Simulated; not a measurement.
# 1T-GeS2 bilayer (AA) in a perpendicular field, part 4 of 4

Aim: how the 1T-GeS2 bilayer (AA) screens a field along its normal, and what the field does to its bands. A positive field points along +c.

Plane-wave DFT, PBEsol-D3(BJ), built-in PAW (the session's first sound run).

So far, gap along the path (eV): step 3 (atoms held, field 0, PBEsol D3(BJ)) 0.576; step 6 (field 0.15 V/Å, PBEsol D3(BJ)) 0.558; step 7 (field 0.25 V/Å, PBEsol D3(BJ)) 0.530; step 8 (field -0.25 V/Å, PBEsol D3(BJ)) 0.530; step 13 (PBE spin-orbit, k-mesh 12×12×1, other threshold) 0.661.

## 14. With spin-orbit coupling, k-mesh 12×12×1, field 0.2 V/Å

Level of this step: plane-wave DFT, PBE, fully relativistic PAW with spin-orbit coupling.

The same in a field along the normal.

Contents of input.yaml:

```yaml
crystal:
  lattice:
    - [3.3741769539, 0.0, 0.0]
    - [-1.6870884769, 2.9221229589, 0.0]
    - [0.0, 0.0, 26.2986146034]
  atoms:
    - { symbol: S, position: [0.6666666667, 0.3333333333, 0.3422233504] }
    - { symbol: Ge, position: [0.0, 0.0, 0.3951582477] }
    - { symbol: S, position: [0.3333333333, 0.6666666667, 0.4480504111] }
    - { symbol: S, position: [0.6666666667, 0.3333333333, 0.5519495889] }
    - { symbol: Ge, position: [0.0, 0.0, 0.6048417523] }
    - { symbol: S, position: [0.3333333333, 0.6666666667, 0.6577766496] }
kpoints:
  mp_grid: { grid: [12, 12, 1] }
  band_path: { path: [[0, 0, 0], [0.12, 0, 0]], npoints: 24 }
hamiltonian:
  xc: pbe
  pseudopotentials: { kind: paw_fr }
magnetization:
  noncollinear: true
  spin_orbit: true
scf:
  occupations: { method: fermi_dirac, width: 0.02585 }
  convergence: { dr2_threshold: 1.0e-09 }
efield:
  axis: 3
  dipole_correction: true
  ramp_position: 0.97
  ramp_width: 0.06
  amplitude: 0.2
output:
  write_potential: true
  write_density: true
  volumetric_format: npy
```

The run is started by

```console
$ dft run input.yaml --threads 4 --pin off --max-ram 6144MiB --backend cpu --events-out ev --progress --plain --runs-dir out
```

Numbers of over 12 decimals in the logs are rounded to 6 here.

The program printed:

```text
[...]
Crystal: 6 atoms, lattice volume = 259.298 Å³
Basis set: ecut = 420 eV, 5103 PW (Γ)
Bands: 64, of which v1, the nominal top of the filled ones, is band 52 counted from 1 (51 counted from 0)
Symmetry: 6 space group operations + 6 with time reversal
k-points: 19 of 144 (time reversal used)
[...]
k-point 1: bands = [... 48 lower, -0.5740, -0.5737, -0.4158, -0.4156, 2.3924, 2.3943, 2.6916, 2.6933, ... 8 higher]
  k-point 2: bands = [... 48 lower, -0.5731, -0.5727, -0.3775, -0.3773, 2.2047, 2.2049, 2.5317, 2.5324, ... 8 higher]
  k-point 18: bands = [... 48 lower, -1.2256, -1.2095, -1.1934, -1.1777, 1.2437, 1.2437, 2.0404, 2.0404, ... 8 higher]
[key lines of the parts left out:]
SCF converged after 15 iterations
Magnetization: |M| = 0.0000 μB,  M = (+0.0000, +0.0000, +0.0000) μB
Free energy (F): -12199.456776 eV
Fermi energy:    -0.049544 eV
Dipole field:    D = 0.073615 V/Å  (p = 0.105488 e·Å, saw-weighted, corrected)
```

Wall time 63 s (4 threads of Arm Neoverse V2, shared host); peak memory 1.8 GiB; 4.2 min of CPU time.

Numbers from this step:

| Property | Result |
| --- | --- |
| dipole along the normal | 0.1055 e·Å |
| gap along the path | 2.338 eV |
| smallest direct gap along the path | 2.508 eV |
| gap, the smaller of path and mesh | 0.6322 eV |

The dipole is 0.105 e·Å, and the gap 0.632 eV.

## 15. The same run with other settings

This step: plane-wave DFT, PBEsol-D3(BJ), built-in PAW.

An input spoilt on purpose, to show how the run answers: it repeats the earlier run at 0.03 V/Å with kpoints.mp_grid.grid from [18, 18, 1] to [0, 18, 1], and scf.max_iter set to 100.

input.yaml, the sections that differ from step 14:

```yaml
kpoints:
  mp_grid: { grid: [0, 18, 1] }
  band_path:
    path: [[0, 0, 0], [0.5, 0, 0], [0.33333333, 0.33333333, 0], [0, 0, 0]]
    npoints: 16
hamiltonian:
  xc: pbesol
  dispersion: d3bj
scf:
  occupations: { method: fermi_dirac, width: 0.02585 }
  convergence: { dr2_threshold: 1.0e-10 }
  max_iter: 100
efield:
  axis: 3
  dipole_correction: true
  ramp_position: 0.97
  ramp_width: 0.06
  amplitude: 0.03
# crystal, output: as in step 14
# magnetization: removed
```

The program printed:

```text
Error: invalid value for `kpoints.mp_grid.grid`: each dimension must be in 1..=255
```

The job ended after 0.08 s (4 threads; peak memory 0.094 GiB).

The program refused the input before any cycle.

The program's message: “Error: invalid value for `kpoints.mp_grid.grid`: each dimension must be in 1..=255”

The fault put into the input: a zero in the mesh.

## 16. Varying the input

Another changed input: it repeats the earlier run at 0.03 V/Å with efield.amplitude from 0.03 to -0.1 and efield.dipole_correction from true to false.

Changes to input.yaml since step 15:

```diff
@@ -13,3 +13,3 @@
 kpoints:
-  mp_grid: { grid: [0, 18, 1] }
+  mp_grid: { grid: [18, 18, 1] }
   band_path:
@@ -23,9 +23,8 @@
   convergence: { dr2_threshold: 1.0e-10 }
-  max_iter: 100
 efield:
   axis: 3
-  dipole_correction: true
+  dipole_correction: false
   ramp_position: 0.97
   ramp_width: 0.06
-  amplitude: 0.03
+  amplitude: -0.1
 output:
```

The program printed:

```text
[...]
Crystal: 6 atoms, lattice volume = 259.298 Å³
Basis set: ecut = 420 eV, 5103 PW (Γ)
Bands: 32, of which v1, the nominal top of the filled ones, is band 26 counted from 1 (25 counted from 0)
Symmetry: 6 space group operations
k-points: 37 of 324 (time reversal used)
[...]
SCF iter   1: F=—  HF=-12049.525708 eV  |F-HF|=—  |Δ(HF+E_count)|=         —  Δρ=3.53e-3  dr2=2.21e-1  ethr=1.77e-3  p=0.000 e·Å  V_vac-E_F(+/−)=4.66/7.07 eV  ⟨swp⟩=11.5  Hψ=7228  notcnv=0
[...]
SCF iter  13: F=-12049.494908 eV  HF=-12049.494908 eV  |F-HF|=7.28e-12  |Δ(HF+E_count)|=  9.82e-11  Δρ=1.55e-7  dr2=8.64e-11  ethr=1.00e-12  p=-0.084 e·Å  V_vac-E_F(+/−)=4.80/7.08 eV  ⟨swp⟩=10.5  Hψ=4276  notcnv=0
SCF 1 converged in 13 iterations: F = -12049.494908 eV  dr2 = 8.64e-11
[...]
SCF converged after 13 iterations
Free energy (F): -12049.494908 eV
[...]
Internal energy: -12049.494907 eV  (E = F + TS)
E sigma→0 (E₀):  -12049.494907 eV
Entropy (-TS):   -0.000000 eV (-0.000 meV/atom)
Fermi energy:    -0.114680 eV
Dipole field:    D = -0.058619 V/Å  (p = -0.084000 e·Å, saw-weighted)
Work function:   not extracted (applied field tilts the vacuum); planar V_es + V_field profile in the machine report
[...]
--- Band table (eV; the first three rows and the last of 37) ---
  k-point 0: bands = [... 22 lower, -0.7383, -0.7383, -0.6141, -0.6141, 1.8686, 2.5122, 3.5306, 3.6313, ... 2 higher]
  k-point 1: bands = [... 22 lower, -0.8635, -0.7520, -0.6403, -0.5110, 2.1213, 2.5910, 3.7675, 3.8702, ... 2 higher]
  k-point 2: bands = [... 22 lower, -1.2958, -0.8988, -0.5671, -0.4166, 2.4234, 2.5891, 4.0355, 4.2432, ... 2 higher]
  k-point 36: bands = [... 22 lower, -2.0467, -2.0407, -1.2550, -1.2304, 1.1453, 1.9659, 5.0488, 5.0795, ... 2 higher]
```

Elapsed: 14 s, on 4 threads; peak memory 0.72 GiB; 56 s of CPU time.

```
                               quantity  this run  earlier run  difference
          dipole along the normal (e·Å)  -0.08400      0.01588      -0.100
                gap along the path (eV)    0.5563       0.5755      -0.019
smallest direct gap along the path (eV)     1.009        1.023      -0.015
```

The applied field differs, and the slope found earlier predicts a dipole of -0.0529 e·Å; this run gives -0.0840 e·Å, 0.031 e·Å less.

With the dipole correction off, the periodic images add a field of their own to the typed one.

Besides the dipole, what moves beyond 0.01 in its unit (for the dipole 0.5 % and 5e-5 e·Å): gap along the path (-0.0192 eV) and smallest direct gap along the path (-0.0145 eV).

These numbers are not those of the isolated slab.

## 17. Summary of results

```yaml
gap_without_field: 0.576 eV
ionisation_energy_upper_face: 6.27 eV
electron_affinity_upper_face: 5.70 eV
equivalent_conductor_thickness_atoms_held: 9.72 Å
equivalent_conductor_thickness_atoms_relaxed: 9.83 Å
```

In words: The induced dipole equals that of a perfect conductor 9.72 Å thick, while the outer atoms lie 8.30 Å apart; an out-of-plane ε follows only once a thickness t is chosen, by 1 − 1/ε = 9.72 Å / t. The gap goes from 0.58 eV to 0.53 eV at -0.25 V/Å. Letting the atoms follow the field adds 0.11 Å to the equivalent conductor thickness: the ionic part of the response. Semilocal functionals give gaps that are too small, and excitons are not included. The field series itself is without spin-orbit coupling. With this functional, D3(BJ) tends to leave the relaxed cell short of measured lattice constants, by some per cent.

[Logs are printed without paths, hosts, clocks, repeated set-up lines and the standing remarks that a program may print on its own settings, such as how far it seeks lower states.]

[Hosts, paths, dates, database ids (printed as entryN), source tags and the programs' standing remarks are cut or masked in the printed files.]

[Maps of the electrostatic potential energy from the program leave out the sawtooth potential of an applied field or a dipole correction, so their vacuum need not be flat; planar profiles and work functions include it.]
